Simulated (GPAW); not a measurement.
Records of electronic-structure calculations.

**STM contrast on 1T-SnSSe monolayer**

The cell holds 3 atoms: 1 Se, 1 Sn and 1 S. Cell: a = 3.781 Å, b = 3.781 Å, c = 19.070 Å, α = 90.0°, β = 90.0°, γ = 120.0°. Vacuum lies along c.

```
Se Sn S
1.0
     3.78077    0.00000    0.00000
    -1.89039    3.27425    0.00000
     0.00000    0.00000   19.06960
Se Sn S
1 1 1
Cartesian
  1.8904 1.0914 8.0000
  0.0000 0.0000 9.6127
  0.0000 2.1828 11.0696
```

```
method                                                                              : GPAW, PAW setups; slab in vacuum (and 1 further level or step)
program                                                                             : GPAW 26.7.0
settings of one run                                                                 : mode pw, cutoff 400 eV, PBE, k mesh (9, 9), fermi-dirac smearing, smearing width 0.05 eV, nbands 200, dipole on, probe 5.8 Å, height 3 Å, vac 8 Å, STM (-0.5, 0.5) V
cost                                                                                : 2 runs, 12 min in all on 1 thread of Arm Neoverse V1, shared host (the runs of this entry)
notes                                                                               : The levels nearest the Fermi level on the mesh lie 1.04 eV apart, so the slab is gapped there: the smearing puts the Fermi level inside the gap, and from either face the ionisation energy is the work function plus 0.52 eV. Both are Kohn-Sham levels on the mesh, and semilocal gaps are too small, so the affinity tends to come out too large and the ionisation energy too small. The relaxation of atoms and cell ran in a fully periodic cell without the dipole layer, so the atoms of this polar layer felt a small spurious field. The layer’s cell and atoms come from the relaxation; spin-orbit coupling and temperature are left out.
work function, upper and lower face (Fermi level placed in the gap by the smearing) : 5.892 and 5.559 eV
ionisation energy from the upper face (highest filled level on the mesh)            : 6.42 eV
electron affinity from the upper face (lowest empty Kohn-Sham level on the mesh)    : 5.38 eV
dipole along the normal                                                             : -0.0229 e Å
```

With plane waves and PBE the ionisation energy from the upper face is 6.42 eV and the Kohn-Sham electron affinity 5.38 eV. The two faces differ by 0.33 eV, the step that the slab's dipole makes (e p/(ε0 A) gives 0.33 eV), so the dipole layer is needed.

[Logs are printed without paths, hosts, clocks, repeated set-up lines and the standing remarks that a program may print on its own settings, such as how far it seeks lower states.]

[Hosts, paths, dates, database ids (printed as entryN), source tags and the programs' standing remarks are cut or masked in the printed files.]
